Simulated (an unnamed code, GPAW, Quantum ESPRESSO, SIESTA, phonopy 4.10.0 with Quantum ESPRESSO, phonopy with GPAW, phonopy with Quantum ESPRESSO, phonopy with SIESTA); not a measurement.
# RbBiS3 (Pm-3m): zone-centre modes from displaced atoms

Aim: the zone-centre modes of RbBiS3 (Pm-3m) from the forces on displaced atoms, in more than one program.

Method: DFT PBE, scalar-relativistic, plane waves, JTH PAW pseudopotentials (first level), in Quantum ESPRESSO 7.5.

The structure was built from a prototype and need not be the compound's stable phase.

**1. Set-up**

Symmetry: Pm-3m, No. 221, cubic system. Conventional cell: a = 5.096 Å, b = 5.096 Å, c = 5.096 Å, α = 90.00°, β = 90.00°, γ = 90.00°. Nearest to Rb lie 12 S at 3.60 Å. Bi has 6 S at 2.55 Å nearest. Nearest to S lie 2 Bi at 2.55 Å and 4 Rb at 3.60 Å. Farther neighbours and most contacts between anions are not listed.

**2. A first look**

A cheap run with smearing and empty bands tells whether the crystal has a gap, which sets the smearing width and the k meshes later on.

This step: DFT PBE, scalar-relativistic, plane waves, PAW; PAW set soft_1 (unnamed code).

File input.yaml:

```yaml
crystal:
  lattice:
    - [5.096, 0.0, 0.0]
    - [0.0, 5.096, 0.0]
    - [0.0, 0.0, 5.096]
  atoms:
    - { symbol: Rb, position: [0.0, 0.0, 0.0] }
    - { symbol: Bi, position: [0.5, 0.5, 0.5] }
    - { symbol: S, position: [0.5, 0.5, 0.0] }
    - { symbol: S, position: [0.5, 0.0, 0.5] }
    - { symbol: S, position: [0.0, 0.5, 0.5] }
kpoints:
  mp_grid: { grid: [4, 4, 4] }
hamiltonian:
  xc: pbe
  pseudopotentials: { kind: paw, paw: { folder: soft_1 } }
scf:
  occupations: { method: gaussian, width: 0.1 }
output:
  forces: true
  stress: true
  eigenvalues: true
```

Launch:

```sh
> dft run input.yaml --threads 4 --pin off --max-ram 9216MiB --backend cpu --events-out ev --progress --plain --runs-dir out
```

Numbers of over 12 decimals in the logs are rounded to 6 here.

Output:

```text
Engine: dft, aarch64-unknown-linux-gnu
Pseudopotentials: kind: paw
Pseudopotential: Rb, paw, valence charge 9, recommended cutoff 420 eV (normal), soft_1/Rb.paw
Pseudopotential: Bi, paw, valence charge 15, recommended cutoff 420 eV (normal), soft_1/Bi.paw
Pseudopotential: S, paw, valence charge 6, recommended cutoff 420 eV (normal), soft_1/S.paw
Functional definition: PBE
  parameter kappa = 0.804
  parameter beta = 0.066725
  exchange = pbe_x(kappa = kappa, mu = beta*pi^2/3)
  correlation = pbe_c(beta = beta)
Crystal: 5 atoms, lattice volume = 132.339 Å³
Basis set: ecut = 420 eV, 2553 PW (Γ), exchange–correlation on 72×72×72 points (8 copies of the dense FFT grid, shifted against one another)
Bands: 26, of which v1, the nominal top of the filled ones, is band 21 counted from 1 (20 counted from 0)
Symmetry: 48 space group operations
Space group: Pm-3m (ITA 221), of the structure as read, at distance tolerance 5.1e-5 Å
[...]
--- Forces (eV/Å), atoms counted from 1 ---
  atom   1  Rb    -0.00000000     0.00000000    -0.00000000
  atom   2  Bi    -0.00000000    -0.00000000     0.00000000
  atom   3  S     -0.00000000     0.00000000     0.00000000
  atom   4  S      0.00000000    -0.00000000     0.00000000
  atom   5  S      0.00000000    -0.00000000    -0.00000000
  max |Σ_I F_I| component: 1.25e-29 eV/Å
--- Stress (GPa, compression-positive) ---
        6.244987       0.000000       0.000000
        0.000000       6.244987       0.000000
        0.000000       0.000000       6.244987
  P = ⅓ Tr σ = 6.2450 GPa (62.450 kbar)
--- Band table (eV; the first three rows and the last of 10) ---
  k-point 0: bands = [... 17 lower, 5.0174, 5.0174, 5.1776, 5.1776, 5.1776, 10.4489, 11.2373, 11.2373, ... 1 higher]
  k-point 1: bands = [... 17 lower, 4.8252, 4.8252, 5.0399, 5.0698, 5.0698, 11.2620, 11.6218, 11.6544, ... 1 higher]
  k-point 2: bands = [... 17 lower, 4.6180, 4.6394, 4.9936, 4.9936, 6.0952, 8.9297, 12.2980, 12.4591, ... 1 higher]
  k-point 9: bands = [... 17 lower, 4.7702, 6.0902, 6.0902, 6.0902, 7.6138, 7.6138, 7.6138, 8.6062, ... 1 higher]
[key lines of the parts left out:]
SCF converged after 7 iterations
Free energy (F): -18373.509506 eV
Fermi energy:    5.580525 eV
```

Run time: 0.82 s. Hardware: 4 threads of Arm Neoverse V1, shared host; peak memory 0.38 GiB.

Numbers from this step:

```yaml
pressure: 6.245 GPa
volume_per_atom: 26.47 Å³
gap_on_the_k_mesh: 0 eV
```

No gap opens on this mesh, so smearing is kept; the start stands at 6.2 GPa.

**3. Relaxing the cell, Quantum ESPRESSO PBE**

A level has its own equilibrium cell, which is sought here; levels that aren't relaxed below take the first one's cell. Plane waves with JTH PAW potentials: the basis doesn't move with the atoms and converges with the cutoff.

This step: DFT PBE, scalar-relativistic, plane waves, JTH PAW pseudopotentials (Quantum ESPRESSO 7.5).

File relax.py:

```python
import os
import numpy as np
from ase.io import read, write
from ase.calculators.espresso import Espresso, EspressoProfile
from ase.constraints import FixSymmetry
from ase.optimize import BFGS
from ase.filters import FrechetCellFilter

def calculator(label):
    return Espresso(profile=EspressoProfile(command='mpirun -n 4 pw.x -nk 4', pseudo_dir=os.path.abspath('pseudo')), directory=label,
                    pseudopotentials={'Rb': 'Rb.upf', 'Bi': 'Bi.upf', 'S': 'S.upf'}, kpts=(8, 8, 8),
                    input_data=dict(ecutwfc=54.0, ecutrho=270.0, occupations='smearing', smearing='fd', degauss=0.00735, conv_thr=1e-10,
                                    mixing_beta=0.7, electron_maxstep=200, tprnfor=True, tstress=True, disk_io='none'))

atoms = read('POSCAR')
atoms.set_constraint(FixSymmetry(atoms, symprec=1e-3))
atoms.calc = calculator('relax')
opt = BFGS(FrechetCellFilter(atoms), trajectory='relax.traj')
if not opt.run(fmax=0.002, steps=80):
    raise RuntimeError('relaxation not converged')
print('cell', atoms.cell.cellpar().round(4), 'volume per atom', round(atoms.get_volume() / len(atoms), 4))
```

File POSCAR:

```
Rb Bi S 
 1.0000000000000000
     5.0960000000000001    0.0000000000000000    0.0000000000000000
     0.0000000000000000    5.0960000000000001    0.0000000000000000
     0.0000000000000000    0.0000000000000000    5.0960000000000001
 Rb  Bi  S  
   1   1   3
Direct
  0.0000000000000000  0.0000000000000000  0.0000000000000000
  0.5000000000000000  0.5000000000000000  0.5000000000000000
  0.5000000000000000  0.5000000000000000  0.0000000000000000
  0.5000000000000000  0.0000000000000000  0.5000000000000000
  0.0000000000000000  0.5000000000000000  0.5000000000000000
```

Launch:

```sh
> python relax.py
```

Output:

```text
[clock times left out]
Step          Energy          fmax
BFGS:    0   -18302.725056        1.135178
BFGS:    1   -18302.778684        1.045985
BFGS:    2   -18303.112861        0.148722
BFGS:    3   -18303.122079        0.026433
BFGS:    4   -18303.122375        0.001098
cell [ 5.3516  5.3516  5.3516 90.     90.     90.    ] volume per atom 30.6542
```

Hardware: 4 MPI ranks.

Relaxation path:

```
step  energy less that of the first step (eV)  volume (Å³)
   1                                   0.0000       132.34
   2                                  -0.0536       133.63
   3                                  -0.3878       149.79
   4                                  -0.3970       152.65
   5                                  -0.3973       153.27
```

```
conventional cell, symmetrised  before  after   change
                         a (Å)   5.096  5.352   +5.0 %
                         b (Å)   5.096  5.352   +5.0 %
                         c (Å)   5.096  5.352   +5.0 %
              volume (Å³/atom)   26.47  30.65  +15.8 %
```

The relaxed structure:

```cif
data_structure
_symmetry_space_group_name_H-M 'P 1'
_symmetry_Int_Tables_number 1
_cell_length_a 5.3516
_cell_length_b 5.3516
_cell_length_c 5.3516
_cell_angle_alpha 90.000
_cell_angle_beta 90.000
_cell_angle_gamma 90.000
_cell_volume 153.27
loop_
_atom_site_label
_atom_site_type_symbol
_atom_site_fract_x
_atom_site_fract_y
_atom_site_fract_z
_atom_site_occupancy
Rb1 Rb 0.00000 0.00000 0.00000 1
Bi2 Bi 0.50000 0.50000 0.50000 1
S3 S 0.50000 0.50000 0.00000 1
S4 S 0.50000 0.00000 0.50000 1
S5 S 0.00000 0.50000 0.50000 1
```

Worked out from the results:

| Item | Value |
| --- | --- |
| volume per atom | 30.65 Å³ |

The cutoff is raised for this step, since the stress converges more slowly than the forces and a low one would shrink the cell.

**4. Displaced cells, Quantum ESPRESSO PBE (own cell)**

At the zone centre all cells move alike, so single atoms of the unit cell are moved, by 0.01 Å along the few directions that symmetry leaves unlike.

File forces.py:

```python
import os
import numpy as np
from ase.io import read, write
from ase.calculators.espresso import Espresso, EspressoProfile
from glob import glob

def calculator(label):
    return Espresso(profile=EspressoProfile(command='mpirun -n 4 pw.x -nk 4', pseudo_dir=os.path.abspath('pseudo')), directory=label,
                    pseudopotentials={'Rb': 'Rb.upf', 'Bi': 'Bi.upf', 'S': 'S.upf'}, kpts=(8, 8, 8),
                    input_data=dict(ecutwfc=40.0, ecutrho=200.0, occupations='smearing', smearing='fd', degauss=0.00735, conv_thr=1e-10,
                                    mixing_beta=0.7, electron_maxstep=200, tprnfor=True, tstress=False, disk_io='none'))

forces = []
for name in sorted(glob('POSCAR-*')):
    atoms = read(name, format='vasp')
    atoms.calc = calculator(name.replace('POSCAR', 'disp'))
    forces.append(atoms.get_forces())
    print(name, 'energy', round(atoms.get_potential_energy(), 6), 'eV  largest force', round(float(abs(forces[-1]).max()), 5), 'eV/A', flush=True)
np.save('forces.npy', np.array(forces))
```

File POSCAR:

```
Rb Bi S 
 1.0000000000000000
     5.3516357000000001    0.0000000000000000    0.0000000000000000
     0.0000000000000000    5.3516357000000001    0.0000000000000000
     0.0000000000000000    0.0000000000000000    5.3516357000000001
 Rb  Bi  S  
   1   1   3
Direct
  0.0000000000000000  0.0000000000000000  0.0000000000000000
  0.5000000000000000  0.5000000000000000  0.5000000000000000
  0.5000000000000000  0.5000000000000000  0.0000000000000000
  0.5000000000000000  0.0000000000000000  0.5000000000000000
  0.0000000000000000  0.5000000000000000  0.5000000000000000
```

File displace.py:

```python
import phonopy
from phonopy.interface.calculator import read_crystal_structure, write_supercells_with_displacements

cell, info = read_crystal_structure('POSCAR', interface_mode='vasp')
ph = phonopy.Phonopy(cell, supercell_matrix=[1, 1, 1], primitive_matrix='P')
ph.generate_displacements(distance=0.01)
write_supercells_with_displacements('vasp', ph.supercell, ph.supercells_with_displacements)
ph.save('phonopy_disp.yaml')
print(len(ph.supercells_with_displacements), 'displaced supercells of', len(ph.supercell), 'atoms')
```

Launch:

```sh
> python displace.py
> python forces.py
```

Output:

```text
POSCAR-001 energy -18303.091169 eV  largest force 0.00649 eV/A
POSCAR-002 energy -18303.091137 eV  largest force 0.02109 eV/A
POSCAR-003 energy -18303.091142 eV  largest force 0.01888 eV/A
```

The largest force components lie between 0.0065 and 0.021 eV/Å. The forces are taken at 40 Ry, well under the cutoff of the relaxation, so they carry a larger basis error.

**5. Force constants by phonopy, Quantum ESPRESSO PBE (own cell)**

Forces over shifts give the constants, symmetry fills in the rest, and the drift of the forces is removed so that the acoustic modes vanish at Γ.

File phonons.py:

```python
import numpy as np
import phonopy

ph = phonopy.load('phonopy_disp.yaml', produce_fc=False, is_nac=False)
f = np.load('forces.npy')
ph.forces = f - f.mean(axis=1, keepdims=True)
ph.produce_force_constants()
ph.symmetrize_force_constants()
ph.run_qpoints([[0, 0, 0]])
print('THz', np.round(ph.qpoints.frequencies[0], 3))
ph.set_irreps([0, 0, 0], degeneracy_tolerance=0.05)
ph.show_irreps()
```

Launch:

```sh
> python phonons.py
```

Output:

```text
THz [-1.727 -1.727 -1.727 -1.594 -1.594 -1.594 -0.    -0.    -0.     1.538
  1.538  1.538  4.74   4.74   4.74 ]

-------------------------------
  Irreducible representations
-------------------------------
q-point: [0. 0. 0.]
Point group: m-3m
Point group at q-point: m-3m

Original rotation matrices:

     1         2         3         4         5         6
 --------  --------  --------  --------  --------  --------
  1  0  0  -1  0  0   0 -1  0   0  1  0  -1  0  0   1  0  0
  0  1  0   0 -1  0   1  0  0  -1  0  0   0 -1  0   0  1  0
  0  0  1   0  0 -1   0  0  1   0  0 -1   0  0  1   0  0 -1

     7         8         9        10        11        12
 --------  --------  --------  --------  --------  --------
  0  1  0   0 -1  0   1  0  0  -1  0  0   0 -1  0   0  1  0
 -1  0  0   1  0  0   0 -1  0   0  1  0  -1  0  0   1  0  0
  0  0  1   0  0 -1   0  0 -1   0  0  1   0  0 -1   0  0  1

    13        14        15        16        17        18
 --------  --------  --------  --------  --------  --------
 -1  0  0   1  0  0   0  1  0   0 -1  0   0  0  1   0  0 -1
  0  1  0   0 -1  0   1  0  0  -1  0  0   1  0  0  -1  0  0
  0  0 -1   0  0  1   0  0 -1   0  0  1   0  1  0   0 -1  0

    19        20        21        22        23        24
 --------  --------  --------  --------  --------  --------
  0  0  1   0  0 -1   0  0  1   0  0 -1   0  0  1   0  0 -1
  0 -1  0   0  1  0  -1  0  0   1  0  0   0  1  0   0 -1  0
  1  0  0  -1  0  0   0 -1  0   0  1  0  -1  0  0   1  0  0

    25        26        27        28        29        30
 --------  --------  --------  --------  --------  --------
  0  0 -1   0  0  1   0  0 -1   0  0  1   0  0 -1   0  0  1
  1  0  0  -1  0  0   0 -1  0   0  1  0  -1  0  0   1  0  0
  0 -1  0   0  1  0  -1  0  0   1  0  0   0  1  0   0 -1  0

    31        32        33        34        35        36
 --------  --------  --------  --------  --------  --------
  0  0 -1   0  0  1   0  1  0   0 -1  0   1  0  0  -1  0  0
[...]
37        38        39        40        41        42
 --------  --------  --------  --------  --------  --------
[...]
43        44        45        46        47        48
 --------  --------  --------  --------  --------  --------
[...]
Transformation matrix:

 1.000  0.000  0.000
 0.000  1.000  0.000
 0.000  0.000  1.000

Rotation matrices after transformation matrix:

     E         i        C4        S4       C4^2       sgh
 --------  --------  --------  --------  --------  --------
[...]
C4        S4       C4^2       sgh       C2        sgd
 --------  --------  --------  --------  --------  --------
[...]
C4^2       sgh       C2        sgd       C3        S6
 --------  --------  --------  --------  --------  --------
[...]
C2        sgd       C3        S6        C4        S4
 --------  --------  --------  --------  --------  --------
[...]
C3        S6        C2        sgd       C3        S6
 --------  --------  --------  --------  --------  --------
[...]
C4        S4        C3        S6        C4        S4
 --------  --------  --------  --------  --------  --------
[...]
0  1  0   0 -1  0   0  0  1   0  0 -1   0  0  1   0  0 -1
  1  0  0  -1  0  0   1  0  0  -1  0  0   0 -1  0   0  1  0

    C3        S6        C2        sgd       C3        S6
 --------  --------  --------  --------  --------  --------
  0 -1  0   0  1  0  -1  0  0   1  0  0   0 -1  0   0  1  0
  0  0  1   0  0 -1   0  0  1   0  0 -1   0  0 -1   0  0  1
 -1  0  0   1  0  0   0  1  0   0 -1  0   1  0  0  -1  0  0

    C2        sgd       C3        S6        C4        S4
 --------  --------  --------  --------  --------  --------
 -1  0  0   1  0  0   0  1  0   0 -1  0   1  0  0  -1  0  0
  0  0 -1   0  0  1   0  0 -1   0  0  1   0  0 -1   0  0  1
  0 -1  0   0  1  0  -1  0  0   1  0  0   0  1  0   0 -1  0

Character table:

  1 (  -1.727): T1u
    ( 3,   0.0) ( 3, 180.0) ( 1,   0.0) ( 1, 180.0) ( 1, 180.0) ( 1,   0.0)
    ( 1,   0.0) ( 1, 180.0) ( 1, 180.0) ( 1,   0.0) ( 1, 180.0) ( 1,   0.0)
    ( 1, 180.0) ( 1,   0.0) ( 1, 180.0) ( 1,   0.0) ( 0,   0.0) ( 0,   0.0)
    ( 1, 180.0) ( 1,   0.0) ( 0,   0.0) ( 0,   0.0) ( 1,   0.0) ( 1, 180.0)
    ( 0,   0.0) ( 0,   0.0) ( 1, 180.0) ( 1,   0.0) ( 0,   0.0) ( 0,   0.0)
    ( 1,   0.0) ( 1, 180.0) ( 0,   0.0) ( 0,   0.0) ( 1,   0.0) ( 1, 180.0)
    ( 0,   0.0) ( 0,   0.0) ( 1, 180.0) ( 1,   0.0) ( 0,   0.0) ( 0,   0.0)
    ( 1, 180.0) ( 1,   0.0) ( 0,   0.0) ( 0,   0.0) ( 1,   0.0) ( 1, 180.0)

  4 (  -1.594): T2u
    ( 3,   0.0) ( 3, 180.0) ( 1, 180.0) ( 1,   0.0) ( 1, 180.0) ( 1,   0.0)
    ( 1, 180.0) ( 1,   0.0) ( 1, 180.0) ( 1,   0.0) ( 1,   0.0) ( 1, 180.0)
    ( 1, 180.0) ( 1,   0.0) ( 1,   0.0) ( 1, 180.0) ( 0,   0.0) ( 0,   0.0)
    ( 1,   0.0) ( 1, 180.0) ( 0,   0.0) ( 0,   0.0) ( 1, 180.0) ( 1,   0.0)
    ( 0,   0.0) ( 0,   0.0) ( 1,   0.0) ( 1, 180.0) ( 0,   0.0) ( 0,   0.0)
    ( 1, 180.0) ( 1,   0.0) ( 0,   0.0) ( 0,   0.0) ( 1, 180.0) ( 1,   0.0)
    ( 0,   0.0) ( 0,   0.0) ( 1,   0.0) ( 1, 180.0) ( 0,   0.0) ( 0,   0.0)
    ( 1,   0.0) ( 1, 180.0) ( 0,   0.0) ( 0,   0.0) ( 1, 180.0) ( 1,   0.0)

  7 (  -0.000): T1u
[...]
10 (   1.538): T1u
[...]
13 (   4.740): T1u
    ( 3,   0.0) ( 3, 180.0) ( 1,   0.0) ( 1, 180.0) ( 1, 180.0) ( 1,   0.0)
    ( 1,   0.0) ( 1, 180.0) ( 1, 180.0) ( 1,   0.0) ( 1, 180.0) ( 1,   0.0)
    ( 1, 180.0) ( 1,   0.0) ( 1, 180.0) ( 1,   0.0) ( 0,   0.0) ( 0,   0.0)
    ( 1, 180.0) ( 1,   0.0) ( 0,   0.0) ( 0,   0.0) ( 1,   0.0) ( 1, 180.0)
    ( 0,   0.0) ( 0,   0.0) ( 1, 180.0) ( 1,   0.0) ( 0,   0.0) ( 0,   0.0)
    ( 1,   0.0) ( 1, 180.0) ( 0,   0.0) ( 0,   0.0) ( 1,   0.0) ( 1, 180.0)
    ( 0,   0.0) ( 0,   0.0) ( 1, 180.0) ( 1,   0.0) ( 0,   0.0) ( 0,   0.0)
    ( 1, 180.0) ( 1,   0.0) ( 0,   0.0) ( 0,   0.0) ( 1,   0.0) ( 1, 180.0)
```

Worked out from the results:

- highest optical zone-centre mode (no LO-TO term): 158.1 cm⁻¹
- lowest optical zone-centre mode: -57.61 cm⁻¹

No LO-TO term; unit eigenvectors of the mass-weighted matrix. The modes at Γ (shares of kinetic energy by element, %) (negative means imaginary):

```
mode  frequency (cm⁻¹)  symmetry  Rb %  Bi %  S %
   1             -57.6       T1u     1    26   74
   2             -57.6       T1u     1    26   74
   3             -57.6       T1u     1    26   74
   4             -53.2       T2u     0     0  100
   5             -53.2       T2u     0     0  100
   6             -53.2       T2u     0     0  100
   7               0.0       T1u    22    53   25
   8               0.0       T1u    22    53   25
   9               0.0       T1u    22    53   25
  10              51.3       T1u    77    12   11
  11              51.3       T1u    77    12   11
  12              51.3       T1u    77    12   11
  13             158.1       T1u     0     9   91
  14             158.1       T1u     0     9   91
  15             158.1       T1u     0     9   91
```

Displacements in mode 3 (-57.6 cm⁻¹), the largest set to 1:
```
Rb1  0.00  0.08 -0.01
Bi2  0.00 -0.33  0.03
S3  -0.01  1.00  0.01
S4  -0.01 -0.10 -0.10
S5   0.00  1.00 -0.10
```

Displacements in mode 11 (51.3 cm⁻¹), the largest set to 1:
```
Rb1 -0.18  1.00  0.41
Bi2  0.05 -0.25 -0.10
S3   0.07 -0.39 -0.09
S4   0.07 -0.23 -0.16
S5   0.04 -0.39 -0.16
```

The lowest optical mode at Γ is imaginary, 58i cm⁻¹.

**6. Relaxing the cell, GPAW PBE**

A level has its own equilibrium cell, which is sought here; levels that aren't relaxed below take the first one's cell. Plane waves don't move with the atoms and converge with the cutoff; the PAW setups add fixed atomic parts.

This step: DFT PBE, scalar-relativistic, plane waves, GPAW PAW setups (GPAW 26.7.0).

File relax.py:

```python
import os
import numpy as np
from ase.io import read, write
from gpaw import GPAW, PW, FermiDirac
from ase.constraints import FixSymmetry
from ase.optimize import BFGS
from ase.filters import FrechetCellFilter

def calculator(label):
    return GPAW(mode=PW(650), xc='PBE', kpts={'size': (8, 8, 8), 'gamma': True}, occupations=FermiDirac(0.1),
                convergence={'forces': 1e-4, 'density': 1e-7}, maxiter=200, txt=label + '.txt')

atoms = read('POSCAR')
atoms.set_constraint(FixSymmetry(atoms, symprec=1e-3))
atoms.calc = calculator('relax')
opt = BFGS(FrechetCellFilter(atoms), trajectory='relax.traj')
if not opt.run(fmax=0.002, steps=80):
    raise RuntimeError('relaxation not converged')
print('cell', atoms.cell.cellpar().round(4), 'volume per atom', round(atoms.get_volume() / len(atoms), 4))
```

POSCAR is that of step 4.

Launch:

```sh
> mpirun -n 4 gpaw python relax.py
```

Output:

```text
[clock times left out]
Step          Energy          fmax
BFGS:    0      -18.975559        0.023807
BFGS:    1      -18.975574        0.022547
BFGS:    2      -18.975599        0.000151
cell [ 5.3448  5.3448  5.3448 90.     90.     90.    ] volume per atom 30.5362
cell [ 5.3448  5.3448  5.3448 90.     90.     90.    ] volume per atom 30.5362
cell [ 5.3448  5.3448  5.3448 90.     90.     90.    ] volume per atom 30.5362
cell [ 5.3448  5.3448  5.3448 90.     90.     90.    ] volume per atom 30.5362
```

Relaxation path:

```
step  energy less that of the first step (eV)  volume (Å³)
   1                                   0.0000       153.27
   2                                   0.0000       153.24
   3                                   0.0000       152.68
```

```
conventional cell, symmetrised  before  after  change
                         a (Å)   5.352  5.345  -0.1 %
                         b (Å)   5.352  5.345  -0.1 %
                         c (Å)   5.352  5.345  -0.1 %
              volume (Å³/atom)   30.65  30.54  -0.4 %
```

Final coordinates:

```
Rb Bi S
1.0
     5.34476    0.00000    0.00000
     0.00000    5.34476    0.00000
     0.00000    0.00000    5.34476
Rb Bi S
1 1 3
Direct
  0.00000 0.00000 0.00000
  0.50000 0.50000 0.50000
  0.50000 0.50000 0.00000
  0.50000 0.00000 0.50000
  0.00000 0.50000 0.50000
```

Numbers from this step:

```
volume per atom : 30.54 Å³
```

Its volume is 0.4 % below that of the first level. The cutoff is raised for this step, since the stress converges more slowly than the forces and a low one would shrink the cell.

(Continued in part 2 of 3.)

[Host names and launcher messages were left out of these logs when they were recorded.]

[Logs are printed without paths, hosts, clocks, repeated set-up lines and the standing remarks that a program may print on its own settings, such as how far it seeks lower states.]

[Hosts, paths, dates, database ids (printed as entryN), source tags and the programs' standing remarks are cut or masked in the printed files.]
